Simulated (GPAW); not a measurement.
# Mg K-edge XANES of MgNi3C (Pm-3m)

What does one-electron theory with a core hole give for the Mg K edge of MgNi3C (Pm-3m)?

Program: GPAW 26.7.0. Level of theory: X-ray absorption from dipole matrix elements to empty bands, plane-wave PAW LDA. Results are calculated unless marked as measured.

### Step 1. Starting point

Symmetry: Pm-3m, No. 221, cubic system. Conventional cell: a = 3.809 Å, b = 3.809 Å, c = 3.809 Å, α = 90.00°, β = 90.00°, γ = 90.00°. Ni has 2 C at 1.90 Å and 4 Mg at 2.69 Å and 8 Ni at 2.69 Å nearest. Nearest to Mg lie 12 Ni at 2.69 Å. Nearest to C lie 6 Ni at 1.90 Å. Farther neighbours are not listed.

Coordinates:

```xyz
5
Lattice="3.8089 0.0000 0.0000 0.0000 3.8089 0.0000 0.0000 0.0000 3.8089" Properties=species:S:1:pos:R:3 pbc="T T T"
Ni    1.9044    1.9044    0.0000
Ni    1.9044    0.0000    1.9044
Ni    0.0000    1.9044    1.9044
Mg    0.0000    0.0000    0.0000
C     1.9044    1.9044    1.9044
```

### Step 2. Ground state of the crystal

A plain self-consistent run shows whether there is a gap and which moments survive; both decide the set-up of the core-hole run.

The input, scf.py:

```python
import numpy as np
from ase import Atoms
from ase.parallel import parprint, paropen
from gpaw import GPAW, PW, FermiDirac, Mixer, MixerDif, setup_paths
from gpaw.test import gen
setup_paths.insert(0, '.')
gen('Mg', name='nch1s', xcname='LDA', corehole=(1, 0, 0), write_xml=True)
from gpaw.mpi import world
world.barrier()

atoms = Atoms('Ni3MgC',
    cell=[[3.8089, 0, 0],
     [0, 3.8089, 0],
     [0, 0, 3.8089]],
    scaled_positions=[[0.5, 0.5, 0],
     [0.5, 0, 0.5],
     [0, 0.5, 0.5],
     [0, 0, 0],
     [0.5, 0.5, 0.5]],
    magmoms=[2.0, 2.0, 2.0, 0.0, 0.0],
    pbc=True)
atoms.calc = calc = GPAW(legacy_gpaw=True, mode=PW(430), xc='LDA', setups={3: 'nch1s'},
    kpts={'size': (7, 7, 7), 'gamma': True}, occupations=FermiDirac(0.05),
    charge=0, mixer=MixerDif(0.05, 8, 50), maxiter=150,
    convergence={'density': 0.0001}, txt='scf.txt')
energy = atoms.get_potential_energy() + calc.get_reference_energy()
ef = calc.get_fermi_level()
out = dict(energy=energy, fermi=ef, forces=atoms.get_forces().tolist(), magmoms=atoms.get_magnetic_moments().tolist())
parprint(f'all-electron energy {energy:.4f} eV, Fermi level {ef:.4f} eV')
ev = np.array([[calc.get_eigenvalues(k, s) for k in range(len(calc.get_ibz_k_points()))] for s in range(calc.get_number_of_spins())])
out['homo'], out['lumo'], out['counts'] = ev[ev < ef].max(), ev[ev > ef].min(), sorted(set((ev < ef).sum((0, 2)).tolist()))
out['filled'] = (ev[:, 0] < ef).sum(1).tolist()
import json
with paropen('out.json', 'w') as f:
    json.dump(out, f)
```

Run with:

```
$ OMP_NUM_THREADS=1 mpirun -n 4 gpaw python scf.py
```

Numbers of over 12 decimals in the logs are rounded to 6 here.

The program printed:

```text
Input parameters:
  convergence: {density: 0.0001}
  kpts: {gamma: True,
         size: (7, 7, 7)}
  maxiter: 150
  mixer: {backend: pulay,
          beta: 0.05,
          method: difference,
          nmaxold: 8,
          weight: 50}
  mode: {ecut: 430.0,
         name: pw}
  occupations: {fixmagmom: False,
                name: fermi-dirac,
                width: 0.05}
  setups: {3: nch1s}

Initialize ...

[... PAW data sets ...]

Reference energy: -130347.820164  # eV

Spin-polarized calculation.
Initial magnetic moment: 6.000000

[... convergence settings ...]
Symmetries present (total): 48
  [... symmetry matrices ...]

343 k-points: 7 x 7 x 7 Monkhorst-Pack grid
20 k-points in the irreducible part of the Brillouin zone
       k-points in crystal coordinates                weights
   0:     0.00000000    0.00000000    0.00000000          1/343
   1:     0.14285714    0.00000000    0.00000000          6/343
   2:     0.14285714    0.14285714    0.00000000         12/343
   3:     0.14285714    0.14285714    0.14285714          8/343
   4:     0.28571429    0.00000000    0.00000000          6/343
   5:     0.28571429    0.14285714    0.00000000         24/343
   6:     0.28571429    0.14285714    0.14285714         24/343
   7:     0.28571429    0.28571429    0.00000000         12/343
   8:     0.28571429    0.28571429    0.14285714         24/343
   9:     0.28571429    0.28571429    0.28571429          8/343
          ...
  19:     0.42857143    0.42857143    0.42857143          8/343

Wave functions: Plane wave expansion
  Cutoff energy: 430.000 eV
  Number of coefficients (min, max): 1094, 1141
  Pulay-stress correction: 0.000000 eV/Ang^3 (de/decut=0.000000)
  Using FFTW library
  Wavefunction extrapolation:
    Improved wavefunction reuse through dual PAW basis

Occupation numbers: Fermi-Dirac:
  width: 0.0500  # eV

Eigensolver
   Davidson(niter=2)

Densities:
  Coarse grid: 20*20*20 grid
  Fine grid: 40*40*40 grid
  Total Charge: 0.000000

Density mixing:
  Method: difference
  Backend: pulay
  Linear mixing parameter: 0.05
  old densities: 8
  Width of damping distribution: 1.1
  Damping of long wavelength oscillations: 50

[... Hamiltonian set-up ...]
Number of atoms: 5
Number of atomic orbitals: 48
Number of bands in calculation: 45
Number of valence electrons: 62
Bands to converge: occupied

... initialized

Initializing position-dependent things.

Density initialized from atomic densities
Creating initial wave functions:
  45 bands from LCAO basis set

Positions:
   0 Ni     1.904450    1.904450    0.000000    ( 0.0000,  0.0000,  2.0000)
   1 Ni     1.904450    0.000000    1.904450    ( 0.0000,  0.0000,  2.0000)
   2 Ni     0.000000    1.904450    1.904450    ( 0.0000,  0.0000,  2.0000)
   3 Mg     0.000000    0.000000    0.000000    ( 0.0000,  0.0000,  0.0000)
   4 C      1.904450    1.904450    1.904450    ( 0.0000,  0.0000,  0.0000)

Unit cell:
           periodic     x           y           z      points  spacing
  1. axis:    yes    3.808900    0.000000    0.000000    20     0.1904
  2. axis:    yes    0.000000    3.808900    0.000000    20     0.1904
  3. axis:    yes    0.000000    0.000000    3.808900    20     0.1904

  Lengths:   3.808900   3.808900   3.808900
  Angles:   90.000000  90.000000  90.000000

Effective grid spacing dv^(1/3) = 0.1904

iter:   1   -37.673550                   +6.0066
iter:   2   -38.432499   -0.53  -1.40    +3.2108
iter:   3   -37.959061   -1.05  -1.47    +1.3906
iter:   4   -37.949379   -2.34  -1.87    +0.9892
iter:   5   -37.991258   -2.86  -1.95    +0.3149
iter:   6   -38.063595   -2.73  -2.07    -0.0574
iter:   7   -38.011781   -2.79  -2.13    -0.0709
iter:   8   -38.012576   -4.32  -2.65    -0.0625
iter:   9   -38.008210c  -4.24  -2.71    -0.0508
iter:  10   -38.007720c  -5.47  -3.47    -0.0480
iter:  11   -38.007754c  -6.06  -3.78    -0.0319
iter:  12   -38.007778c  -6.21  -4.26c   +0.0022
iter:  13   -38.007745c  -6.94  -4.52c   +0.0064
iter:  14   -38.007763c  -7.60c -4.58c   +0.0049

Converged after 14 iterations.

Dipole moment: (-0.000000, -0.000000, -0.000000) |e|*Ang

Total magnetic moment: (0.000000, 0.000000, 0.004892)
Local magnetic moments:
   0 Ni ( 0.000000,  0.000000,  0.001632)
   1 Ni ( 0.000000,  0.000000,  0.001632)
   2 Ni ( 0.000000,  0.000000,  0.001632)
   3 Mg ( 0.000000,  0.000000, -0.000036)
   4 C  ( 0.000000,  0.000000,  0.000137)

Energy contributions relative to reference atoms: (reference = -130347.820164)

Kinetic:        +23.106839
Potential:      -15.210891
External:        +0.000000
XC:             -45.964828
Entropy (-ST):   -0.037388
Local:           +0.079811
SIC:             +0.000000
--------------------------
Free energy:    -38.026457
Extrapolated:   -38.007763

Spin contamination: 0.000267 electrons
Showing only first 2 kpts
                      Up                     Down
 Kpt  Band  Eigenvalues  Occupancy  Eigenvalues  Occupancy
  0    29      6.72496    1.00000      6.72705    1.00000
  0    30      6.72496    1.00000      6.72705    1.00000
  0    31      7.00871    0.99990      7.01035    0.99990
  0    32     10.87172    0.00000     10.87281    0.00000

  1    29      6.85942    0.99999      6.86139    0.99999
  1    30      6.85942    0.99999      6.86139    0.99999
  1    31      6.93724    0.99998      6.93886    0.99998
  1    32     11.00057    0.00000     11.00161    0.00000

Fermi level: 7.46899

No gap
No difference between direct/indirect transitions

Forces in eV/Ang:
  0 Ni    0.00000    0.00000    0.00000
  1 Ni    0.00000    0.00000    0.00000
  2 Ni    0.00000    0.00000    0.00000
  3 Mg    0.00000    0.00000    0.00000
  4 C    -0.00000    0.00000    0.00000
Scalar-relativistic atomic LDA calculation for Mg (Magnesium, Z=12)
Core hole in 1s state (1s occupation: 2.0)
450 radial gridpoints.
|------------------------------------------------|
|------------------------------------------------|
[... the atom generator's iteration count ...]

Energy contributions:
-------------------------
Kinetic:     +199.421891
XC:           -15.478236
Potential:   -383.390681
-------------------------
Total:       -199.447026

state      eigenvalue         ekin         rmax
-----------------------------------------------
1s^2.0 :   -46.058148    66.987568        0.085
2s^2.0 :    -2.913890     8.631240        0.548
2p^6.0 :    -1.717103     7.802539        0.477
3s^2.0 :    -0.175717     0.684522        2.514
3p^0.0 :    -0.050476     0.349037        3.500
-----------------------------------------------
(units: Bohr and Hartree)

Generating PAW setup
Kinetic energy of the core from tauc = 134.219440
Cutoffs:
rc(s)=2.060
rc(p)=2.050
rc(d)=1.960
rc(vbar)=2.000
rc(comp)=1.950
rc(nct)=2.060

Kinetic energy of the core states: 133.975135
Charge: 0.0
Core electrons: 2.0
Valence electrons: 10.0
Pseudo-core charge: 0.000000
Shape function alpha=2.630
Pseudo-electron charge 2.915379
state    eigenvalue         norm
--------------------------------
2s(2) :    -2.913890     0.147237
3s(2) :    -0.175717     1.006311
2p(6) :    -1.717103     0.101380
3p(0) :    -0.050476     0.993759
*d    :     0.000000
--------------------------------

Diagonalizing with gridspacing h=0.050

state   all-electron     PAW
-------------------------------
2s:      -2.913890    -2.914469
2p:      -1.717103    -1.717995
*d:                    0.032132
*f:                    0.068122
-------------------------------
all-electron energy -130385.8279 eV, Fermi level 7.4690 eV
```

Run time: 14 s. Hardware: 4 MPI ranks of Arm Neoverse V2, shared host; peak memory 0.24 GiB; 50 s of CPU time.

The mesh shows no gap, so the system is treated as a metal and the core electron is put at the Fermi level (neutral cell).

### Step 3. Spectrum without a core hole, 

Without a hole the spectrum is the empty density of states of the right symmetry on the absorber, weighted by matrix elements. It needs only the small cell and serves as the baseline. The data set with a hole of occupation 0 only carries the core orbital.

The input, xas.py:

```python
import numpy as np
from ase import Atoms
from ase.parallel import parprint, paropen
from gpaw import GPAW, PW, FermiDirac, Mixer, MixerDif, setup_paths
from gpaw.test import gen
setup_paths.insert(0, '.')
gen('Mg', name='nch1s', xcname='LDA', corehole=(1, 0, 0), write_xml=True)
from gpaw.mpi import world
world.barrier()

atoms = Atoms('Ni3MgC',
    cell=[[3.8089, 0, 0],
     [0, 3.8089, 0],
     [0, 0, 3.8089]],
    scaled_positions=[[0.5, 0.5, 0],
     [0.5, 0, 0.5],
     [0, 0.5, 0.5],
     [0, 0, 0],
     [0.5, 0.5, 0.5]],
    magmoms=[2.0, 2.0, 2.0, 0.0, 0.0],
    pbc=True)
atoms.calc = calc = GPAW(legacy_gpaw=True, mode=PW(430), xc='LDA', setups={3: 'nch1s'},
    kpts={'size': (9, 9, 9), 'gamma': True}, occupations=FermiDirac(0.1),
    charge=0, mixer=MixerDif(0.05, 8, 50), maxiter=150,
    convergence={'density': 0.0001}, txt='scf.txt')
energy = atoms.get_potential_energy() + calc.get_reference_energy()
ef = calc.get_fermi_level()
out = dict(energy=energy, fermi=ef, forces=atoms.get_forces().tolist(), magmoms=atoms.get_magnetic_moments().tolist())
parprint(f'all-electron energy {energy:.4f} eV, Fermi level {ef:.4f} eV')
ev = np.array([[calc.get_eigenvalues(k, s) for k in range(len(calc.get_ibz_k_points()))] for s in range(calc.get_number_of_spins())])
out['homo'], out['lumo'], out['counts'] = ev[ev < ef].max(), ev[ev > ef].min(), sorted(set((ev < ef).sum((0, 2)).tolist()))
out['filled'] = (ev[:, 0] < ef).sum(1).tolist()

from ase.units import Ha
from gpaw.xas import dipole_matrix_elements
nb = int(calc.get_number_of_electrons() / 2) + 51
top = nb
nscf = calc.fixed_density(kpts={'size': (5, 5, 5), 'gamma': True},
    convergence={'eigenstates': 1.0}, txt='nscf.txt')
nscf.diagonalize_full_hamiltonian(nbands=nb)
cell = atoms.cell.array
ops = [cell.T @ U.T @ np.linalg.inv(cell.T) for U in nscf.wfs.kd.symmetry.op_scc]
E = np.arange(-25, 34, 0.1)
fwhm = np.interp(E, [4, 25], [0.9, 3.5])
Y, X, zero, highest = 0, 0, 1e9, 1e9
for spin in range(nscf.get_number_of_spins()):
    wfs = nscf.wfs
    A = dipole_matrix_elements(wfs.setups[3])
    eps = np.zeros((wfs.kd.nibzkpts, nb))
    d = np.zeros((3, A.shape[1], wfs.kd.nibzkpts, nb), complex)
    for kpt in wfs.kpt_u:
        if kpt.s == spin and 3 in kpt.P_ani:
            eps[kpt.k] = kpt.eps_n * Ha
            d[:, :, kpt.k] = (kpt.weight * wfs.nspins / 2) ** 0.5 * np.inner(A, kpt.P_ani[3])
    world.sum(eps)
    world.sum(d)
    T = np.einsum('amkn,bmkn->abkn', d, d.conj()).real
    T = sum(np.einsum('ai,ijkn,bj->abkn', R, T, R) for R in ops) / len(ops)
    empty = eps > ef
    zero, highest = min(zero, eps[empty].min()), min(highest, eps[:, top - 1].min())
    lines = [(eps, T, empty)] if spin == 0 else lines + [(eps, T, empty)]
for eps, T, empty in lines:
    f = np.einsum('aakn->akn', T).reshape(3, -1)
    x = eps.ravel() - zero
    w = np.interp(x, E, fwhm) / 2.35482
    g = np.exp(-0.5 * ((E[:, None] - x) / w) ** 2) / (w * (2 * np.pi) ** 0.5)
    Y = Y + (f * empty.ravel()) @ g.T
    X = X + (f * ~empty.ravel()) @ g.T
out.update(E=E.round(2).tolist(), xas=Y.tolist(), xes=X.tolist(), zero=zero, valid=highest - zero, nk=len(eps), nb=nb)
for i in range(0, len(E), 10):
    parprint(f'{E[i]:7.2f}', *(f'{v:10.3e}' for v in Y[:, i]))
import json
with paropen('out.json', 'w') as f:
    json.dump(out, f)
```

Run with:

```
$ OMP_NUM_THREADS=1 mpirun -n 4 gpaw python xas.py
```

The program printed:

```text
Input parameters:
  convergence: {density: 0.0001}
  kpts: {gamma: True,
         size: (9, 9, 9)}
  maxiter: 150
  mixer: {backend: pulay,
          beta: 0.05,
          method: difference,
          nmaxold: 8,
          weight: 50}
  mode: {ecut: 430.0,
         name: pw}
  occupations: {fixmagmom: False,
                name: fermi-dirac,
                width: 0.1}
  setups: {3: nch1s}

Initialize ...

[...]
SIC:             +0.000000
--------------------------
Free energy:    -37.907671
Extrapolated:   -37.839161

Spin contamination: 0.000067 electrons
Showing only first 2 kpts
                      Up                     Down
 Kpt  Band  Eigenvalues  Occupancy  Eigenvalues  Occupancy
[...]
1    31      6.98238    0.99457      6.98268    0.99455
  1    32     11.07973    0.00000     11.07989    0.00000

Fermi level: 7.50336

No gap
No difference between direct/indirect transitions
[key lines of the parts left out:]
Converged after 4 iterations.
Dipole moment: (-0.000000, -0.000000, -0.000000) |e|*Ang
```

Run time: 29 s. Hardware: 4 MPI ranks; peak memory 0.24 GiB.

The run ended with an error.

The program stopped, so this step gives no result.

### Step 4. Supercell without a hole, the energy reference

The photon energy needs a difference of total energies, so the cell and mesh of the coming hole run are first run without a hole.

scf.py: that of step 2 with these lines changed.

```diff
@@ -10,15 +10,30 @@
 
-atoms = Atoms('Ni3MgC',
-    cell=[[3.8089, 0, 0],
-     [0, 3.8089, 0],
-     [0, 0, 3.8089]],
-    scaled_positions=[[0.5, 0.5, 0],
+atoms = Atoms('Ni12Mg4C4',
+    cell=[[3.8089, 3.8089, 3.8089],
+     [-3.8089, 3.8089, -3.8089],
+     [-3.8089, -3.8089, 3.8089]],
+    scaled_positions=[[0.25, 0, 0.75],
+     [0.25, 0.5, 0.25],
+     [0.75, 0, 0.25],
+     [0.75, 0.5, 0.75],
+     [0.25, 0.75, 0],
+     [0.25, 0.25, 0.5],
+     [0.75, 0.75, 0.5],
+     [0.75, 0.25, 0],
+     [0.5, 0.25, 0.25],
+     [0.5, 0.75, 0.75],
+     [0, 0.25, 0.75],
+     [0, 0.75, 0.25],
+     [0, 0, 0],
+     [0, 0.5, 0.5],
      [0.5, 0, 0.5],
-     [0, 0.5, 0.5],
-     [0, 0, 0],
-     [0.5, 0.5, 0.5]],
-    magmoms=[2.0, 2.0, 2.0, 0.0, 0.0],
+     [0.5, 0.5, 0],
+     [0.5, 0, 0],
+     [0.5, 0.5, 0.5],
+     [0, 0, 0.5],
+     [0, 0.5, 0]],
+    magmoms=[2.0, 2.0, 2.0, 2.0, 2.0, 2.0, 2.0, 2.0, 2.0, 2.0, 2.0, 2.0, 0.0, 0.0, 0.0, 0.0, 0.0, 0.0, 0.0, 0.0],
     pbc=True)
-atoms.calc = calc = GPAW(legacy_gpaw=True, mode=PW(430), xc='LDA', setups={3: 'nch1s'},
-    kpts={'size': (7, 7, 7), 'gamma': True}, occupations=FermiDirac(0.05),
+atoms.calc = calc = GPAW(legacy_gpaw=True, mode=PW(430), xc='LDA', setups={12: 'nch1s'},
+    kpts={'size': (3, 3, 3), 'gamma': True}, occupations=FermiDirac(0.1),
     charge=0, mixer=MixerDif(0.05, 8, 50), maxiter=150,
```

Run with:

```
$ OMP_NUM_THREADS=1 mpirun -n 4 gpaw python scf.py
```

The program printed:

```text
Input parameters:
  convergence: {density: 0.0001}
  kpts: {gamma: True,
         size: (3, 3, 3)}
  maxiter: 150
  mixer: {backend: pulay,
          beta: 0.05,
          method: difference,
          nmaxold: 8,
          weight: 50}
  mode: {ecut: 430.0,
         name: pw}
  occupations: {fixmagmom: False,
                name: fermi-dirac,
                width: 0.1}
  setups: {12: nch1s}

Initialize ...

[...]
2s(2) :    -2.913890     0.147237
3s(2) :    -0.175717     1.006311
2p(6) :    -1.717103     0.101380
3p(0) :    -0.050476     0.993759
*d    :     0.000000
--------------------------------

Diagonalizing with gridspacing h=0.050

state   all-electron     PAW
-------------------------------
2s:      -2.913890    -2.914469
2p:      -1.717103    -1.717995
*d:                    0.032132
*f:                    0.068122
-------------------------------
all-electron energy -521543.4119 eV, Fermi level 7.4809 eV
[key lines of the parts left out:]
Converged after 17 iterations.
Dipole moment: (0.000000, -0.000000, 0.000000) |e|*Ang
Free energy:   -152.369719
Fermi level: 7.48094
```

Run time: 70 s. Hardware: 4 MPI ranks; peak memory 0.58 GiB.

Reference energy: -521543.412 eV with the cores included.

(Part 1 of 3 ends here.)

[Banner, clock and machine lines of the logs are left out without a mark of their own.]

[Logs are printed without paths, hosts, clocks, repeated set-up lines and the standing remarks that a program may print on its own settings, such as how far it seeks lower states.]

[Hosts, paths, dates, database ids (printed as entryN), source tags and the programs' standing remarks are cut or masked in the printed files.]

[Lists of maxima count a maximum above −3 eV only where it reaches 4 % of the highest in the window and stands out from its surroundings by 2 % of it (1.5 % where it reaches 55 %); shoulders and weaker maxima are passed over, and of the rest the first, up to two pre-edge ones and the few strongest are named.]
